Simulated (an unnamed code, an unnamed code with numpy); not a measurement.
# Band extrema and thermoelectric coefficients of ZnS (2H polytype, cell built by hand), part 2 of 2

Aim: where do the bands of ZnS (2H polytype, cell built by hand) have their extrema, how heavy are electrons and holes, and what Seebeck coefficient follows?

unnamed code; DFT r2SCAN, scalar-relativistic, plane waves, PAW; PAW set soft_1.

So far. Step 5 (Band mesh and path): On this path the gap is direct, 2.77 eV, with the valence top at Γ and the conduction bottom at Γ. Step 8 (Effective masses): The refined gap is 2.772 eV, within a few meV of the value on the ground-state mesh.

## (9) Boltzmann transport at constant relaxation time

The bands are interpolated by star functions and summed on a fine mesh. With rigid bands and one relaxation time τ, the Seebeck coefficient is free of τ and the conductivities scale with it.

This step: DFT r2SCAN, scalar-relativistic, plane waves, PAW; PAW set soft_1 (unnamed code with numpy post-processing).

This step gave:

```
hole density-of-states mass at 300 K     : 1.75 m_e, all valleys
electron density-of-states mass at 300 K : 0.205 m_e, all valleys; rough where light
gap used                                 : 2.772 eV
```

Rigid bands, constant relaxation time; rows that the mesh does not resolve are left out; y agrees with x. Transport, by row, the first 40 of 46 rows:

```
T (K)  doping (cm^-3, + holes)  mu - E_VBM (eV)  S x (uV/K)  S z (uV/K)  sigma/tau x (1/(Ω m s))  sigma/tau z (1/(Ω m s))  kappa_e/tau x (W/(m K s))  kappa_e/tau z (W/(m K s))  S² sigma/tau x (W/(m K² s))  S² sigma/tau z (W/(m K² s))  R_H, B along z (cm³/C)  Lorenz number (1e-8 V²/K²)  conductivity mass (m_e)  minority/majority carriers  mean S with tau ~ 1/DOS (uV/K)
  300                 -1.00e21            3.775       -33.7       -43.2                  6.35e19                  7.32e19                    4.91e14                    5.74e14                      7.22e10                      1.37e11                -0.00637                        2.59                    0.422                    2.20e-65                            30.9
  300                 -3.00e20            3.409         -16       -15.8                  2.43e19                  3.02e19                    1.77e14                    2.20e14                       6.19e9                       7.57e9                 -0.0209                        2.43                    0.322                    1.10e-58                            -5.1
  300                 -1.00e20            3.114       -29.8       -31.2                  1.02e19                  1.23e19                    7.33e13                    8.87e13                       9.08e9                      1.20e10                 -0.0624                        2.39                    0.258                    2.80e-53                           -15.6
  300                 -3.00e19            2.932       -62.9         -65                  3.54e18                  4.06e18                    2.40e13                    2.78e13                      1.40e10                      1.72e10                  -0.209                        2.27                    0.228                    1.10e-49                           -36.4
  300                 -3.00e18            2.789      -202.3      -204.4                  3.85e17                  4.31e17                    2.21e12                    2.50e12                      1.57e10                      1.80e10                   -2.07                        1.92                    0.211                    2.70e-46                          -163.7
  300                 -1.00e18            2.753      -290.7      -293.3                  1.29e17                  1.44e17                    7.20e11                    8.07e11                      1.09e10                      1.24e10                    -6.2                        1.86                     0.21                    3.20e-45                          -248.3
  300                 -1.00e17            2.691      -486.2      -489.1                  1.30e16                  1.44e16                    7.11e10                    7.93e10                       3.07e9                       3.45e9                     -62                        1.83                    0.209                    3.70e-43                          -441.7
  300                  1.00e17           0.1645       760.6       773.2                  2.79e15                  1.89e15                    1.56e10                    1.21e10                       1.61e9                       1.13e9                      98                        1.94                     1.13                    3.70e-43                           712.2
  300                  1.00e18           0.1048       562.3       574.9                  2.79e16                  1.89e16                    1.57e11                    1.21e11                       8.81e9                       6.24e9                    9.79                        1.94                     1.13                    3.70e-45                           513.9
  300                  3.00e18           0.0761       467.9       480.6                  8.36e16                  5.67e16                    4.71e11                    3.64e11                      1.83e10                      1.31e10                    3.26                        1.94                     1.13                    4.10e-46                           419.6
  300                  1.00e19           0.0439         365         378                  2.78e17                  1.89e17                    1.58e12                    1.22e12                      3.71e10                      2.70e10                   0.971                        1.96                     1.13                    3.50e-47                           317.1
  300                  3.00e19           0.0123         273       286.7                  8.33e17                  5.70e17                    4.82e12                    3.73e12                      6.21e10                      4.69e10                   0.318                        1.99                     1.13                    3.50e-48                             226
  300                  1.00e20          -0.0294       178.9       194.3                  2.74e18                  1.93e18                    1.68e13                    1.31e13                      8.77e10                      7.29e10                  0.0901                         2.1                     1.14                    2.10e-49                           134.2
  300                  3.00e20          -0.0846       110.6         126                  7.86e18                  6.06e18                    5.29e13                    4.22e13                      9.63e10                      9.62e10                  0.0271                        2.26                     1.16                    8.10e-51                            70.5
  300                  1.00e21          -0.1864        63.2        70.4                  2.50e19                  2.24e19                    1.74e14                    1.56e14                      9.99e10                      1.11e11                 0.00795                        2.33                     1.17                    4.80e-53                            41.5
  600                 -1.00e21            3.753       -63.3       -67.3                  6.30e19                  7.33e19                    1.07e15                    1.23e15                      2.52e11                      3.32e11                 -0.0063                        2.82                    0.424                    5.20e-33                            47.5
  600                 -3.00e20            3.402       -33.6       -32.3                  2.41e19                  2.99e19                    3.57e14                    4.33e14                      2.72e10                      3.11e10                 -0.0209                        2.45                    0.325                    1.50e-29                            -5.4
  600                 -1.00e20            3.106       -59.4       -62.3                  1.01e19                  1.21e19                    1.37e14                    1.66e14                      3.55e10                      4.71e10                 -0.0628                        2.27                    0.262                    1.40e-26                           -29.6
  600                 -3.00e19            2.917      -116.6      -119.7                  3.42e18                  3.98e18                    4.23e13                    5.00e13                      4.66e10                      5.70e10                  -0.209                        2.07                    0.234                    1.80e-24                           -77.1
  600                 -1.00e19            2.816      -191.7      -194.6                  1.20e18                  1.37e18                    1.37e13                    1.61e13                      4.39e10                      5.19e10                  -0.627                        1.93                    0.225                    3.90e-23                          -147.7
  600                 -3.00e18            2.736      -287.4      -290.4                  3.65e17                  4.16e17                    4.03e12                    4.70e12                      3.02e10                      3.51e10                   -2.09                        1.86                    0.221                    6.00e-22                          -241.1
  600                 -1.00e18            2.674      -379.7      -382.7                  1.22e17                  1.39e17                    1.33e12                    1.55e12                      1.76e10                      2.04e10                   -6.26                        1.83                     0.22                    6.00e-21                          -332.5
  600                 -1.00e17            2.553        -577      -580.1                  1.23e16                  1.39e16                    1.33e11                    1.54e11                       4.09e9                       4.69e9                   -62.5                        1.82                     0.22                    6.20e-19                          -529.3
  600                  1.00e17           0.3857       862.1       881.9                  2.64e15                  2.05e15                    3.15e10                    2.67e10                       1.96e9                       1.60e9                    86.4                        2.04                     1.15                    6.30e-19                           805.6
  600                  1.00e18           0.2665       663.8       683.6                  2.64e16                  2.05e16                    3.15e11                    2.67e11                      1.16e10                       9.59e9                    8.64                        2.04                     1.15                    6.20e-21                           607.2
  600                  3.00e18           0.2095       569.2         589                  7.90e16                  6.16e16                    9.44e11                    8.00e11                      2.56e10                      2.14e10                    2.88                        2.04                     1.15                    6.90e-22                           512.8
  600                  1.00e19           0.1466       465.9       485.7                  2.63e17                  2.06e17                    3.15e12                    2.67e12                      5.71e10                      4.85e10                   0.862                        2.04                     1.15                    6.10e-23                           409.6
  600                  3.00e19           0.0878       372.5       392.2                  7.88e17                  6.18e17                    9.48e12                    8.04e12                      1.09e11                      9.51e10                   0.286                        2.05                     1.16                    6.60e-24                           316.7
  600                  1.00e20           0.0188       273.2       292.2                  2.61e18                  2.08e18                    3.18e13                    2.71e13                      1.95e11                      1.78e11                  0.0842                        2.07                     1.16                    5.20e-25                           218.8
  600                  3.00e20          -0.0562       190.1         207                  7.68e18                  6.42e18                    9.63e13                    8.32e13                      2.78e11                      2.75e11                  0.0272                        2.11                     1.16                    4.10e-26                           140.3
  600                  1.00e21          -0.1732       114.5       125.2                  2.49e19                  2.28e19                    3.22e14                    2.95e14                      3.26e11                      3.58e11                 0.00807                        2.15                     1.16                    1.30e-27                            79.2
  900                 -3.00e20            3.385       -57.2       -54.4                  2.38e19                  2.93e19                    5.82e14                    6.87e14                      7.80e10                      8.68e10                 -0.0211                        2.67                     0.33                    1.20e-19                            -5.8
  900                 -1.00e20            3.091       -88.1       -90.9                  9.79e18                  1.18e19                    1.95e14                    2.33e14                      7.60e10                      9.80e10                 -0.0632                         2.2                    0.269                    1.70e-17                             -46
  900                 -3.00e19            2.891      -158.6      -162.4                  3.29e18                  3.86e18                    5.82e13                    6.94e13                      8.26e10                      1.02e11                   -0.21                        1.98                    0.243                    7.30e-16                          -111.4
  900                 -1.00e19             2.77      -241.1        -245                  1.14e18                  1.32e18                    1.91e13                    2.27e13                      6.62e10                      7.93e10                   -0.63                        1.88                    0.235                    1.00e-14                          -191.3
  900                 -3.00e18            2.663      -340.2      -344.1                  3.47e17                  4.01e17                    5.67e12                    6.73e12                      4.01e10                      4.74e10                    -2.1                        1.84                    0.232                    1.40e-13                          -289.2
  900                 -1.00e18            2.574      -433.5      -437.4                  1.16e17                  1.34e17                    1.89e12                    2.23e12                      2.18e10                      2.56e10                    -6.3                        1.82                    0.231                    1.30e-12                          -382.1
  900                 -1.00e17            2.394      -631.3      -635.2                  1.16e16                  1.34e16                    1.88e11                    2.23e11                       4.63e9                       5.41e9                     -63                        1.82                    0.231                    1.30e-10                          -579.8
  900                  1.00e17           0.6304       923.3       940.8                  2.55e15                  2.17e15                    4.51e10                    3.94e10                       2.17e9                       1.92e9                    83.3                        1.98                     1.16                    1.30e-10                           865.6
  900                  1.00e18           0.4517       724.9       742.4                  2.55e16                  2.17e16                    4.51e11                    3.94e11                      1.34e10                      1.20e10                    8.33                        1.98                     1.16                    1.30e-12                           667.2
```

Mean of the diagonal. Seebeck coefficient against p-type doping:

```
p-type doping (cm^-3)  300 K (μV/K)  600 K (μV/K)  900 K (μV/K)
               1.0e17           765           869           929
               1.0e18           566           670           731
               3.0e18           472           576           636
               1.0e19           369           472           533
               3.0e19           278           379           438
               1.0e20           184           280           337
               3.0e20           116           196           248
               1.0e21          65.6           118           158
```

Density of states against energy, zero at the valence-band maximum; read off at these points:

```
energy (eV)  density of states (states/eV/cell)
       -1.4                                4.66
       -1.2                                3.80
       -1.0                                3.23
       -0.8                                2.19
       -0.6                                1.65
       -0.4                                1.11
       -0.2                               0.752
        0.0                               0.046
        0.2                                   0
        0.4                                   0
        0.6                                   0
        0.8                                   0
        1.0                                   0
        1.2                                   0
        1.4                                   0
        1.6                                   0
        1.8                                   0
        2.0                                   0
        2.2                                   0
        2.4                                   0
        2.6                                   0
        2.8                             0.00700
        3.0                               0.028
        3.2                               0.046
        3.4                              0.0690
        3.6                               0.112
        3.8                               0.542
        4.0                                1.09
        4.2                                1.96
```

Settings: bands on 18×18×8 points, 1203 star functions (5 a point), sums on 105×105×55; no shift of the gap.

The thermal density-of-states mass of electrons, 0.20 mₑ, agrees with 0.20 mₑ from the curvature and the valley count.

## (10) Summary of results

| Item | Value |
| --- | --- |
| gap | 2.772 eV, direct |
| valence-band maximum | Γ |
| conduction-band minimum | Γ |
| electron masses (mₑ) | 0.178, 0.206, 0.206 |
| hole masses along [100], from the top branch down (mₑ) | 1.56, 0.196, 1.38 |
| hole masses along [001], from the top branch down (mₑ) | 1.55, 1.55, 0.162 |
| Seebeck coefficient at 300 K, p-type 1e19 cm⁻³ (x, y, z) | 365, 365, 378 µV/K |

In words: ZnS (2H polytype, cell built by hand) has a direct gap of 2.77 eV at this level, from Γ to Γ, with conductivity masses of 0.20 mₑ (from the curvature) for electrons and 1.1 mₑ (thermal average) for holes. The valence top is 2-fold degenerate, so holes have several branches whose masses depend on direction. At 1e20 cm⁻³ and 300 K the power factor over τ is larger for holes, by a factor of 8.2; equal relaxation times are assumed, which favours heavy bands. Between 1e17 and 1e18 cm⁻³ the Seebeck coefficient of holes falls by 198 µV/K, the (k/e) ln 10 = 198 µV/K a decade of a non-degenerate gas. The Lorenz number goes from 1.94 there (1.86 for one parabolic band at constant τ) to 2.33 at 1e21 cm⁻³, near the degenerate limit of 2.44, in 1e-8 V²/K². Semilocal functionals usually give gaps that are too small, and light masses that are too light along with them. The PAW files were made for PBE, whichever functional acts on the valence electrons. The cell was built by hand with ideal stacking and relaxed free-standing, without a substrate.

Wall times in the study that this comes from, which may hold more runs than are used here (unnamed code, r2SCAN, ZnS, 4 atoms, k-mesh 6×6×4, cutoff 500 eV), all on 4 threads of Intel Xeon at 2.50GHz (Skylake/Cascade Lake), shared host:

| run | dense mesh | runs | wall time |
| --- | --- | --- | --- |
| SCF | – | 1 | 7.4 s |
| cell relaxation | – | 2 | 30 to 35 s each |
| SCF, dense-mesh levels and bands, from a saved state | 18×18×8 | 1 | 36 s |
| SCF and states at listed k-points, from a saved state | – | 3 | 9.5 to 27 s each |

Each time is that of one step. Some steps read the files of earlier runs, which need not all be listed here.

[Launcher and loader lines and one remark on files are left out of these logs.]

[Logs are printed without paths, hosts, clocks, repeated set-up lines and the standing remarks that a program may print on its own settings, such as how far it seeks lower states.]

[Hosts, paths, dates, database ids (printed as entryN), source tags and the programs' standing remarks are cut or masked in the printed files.]
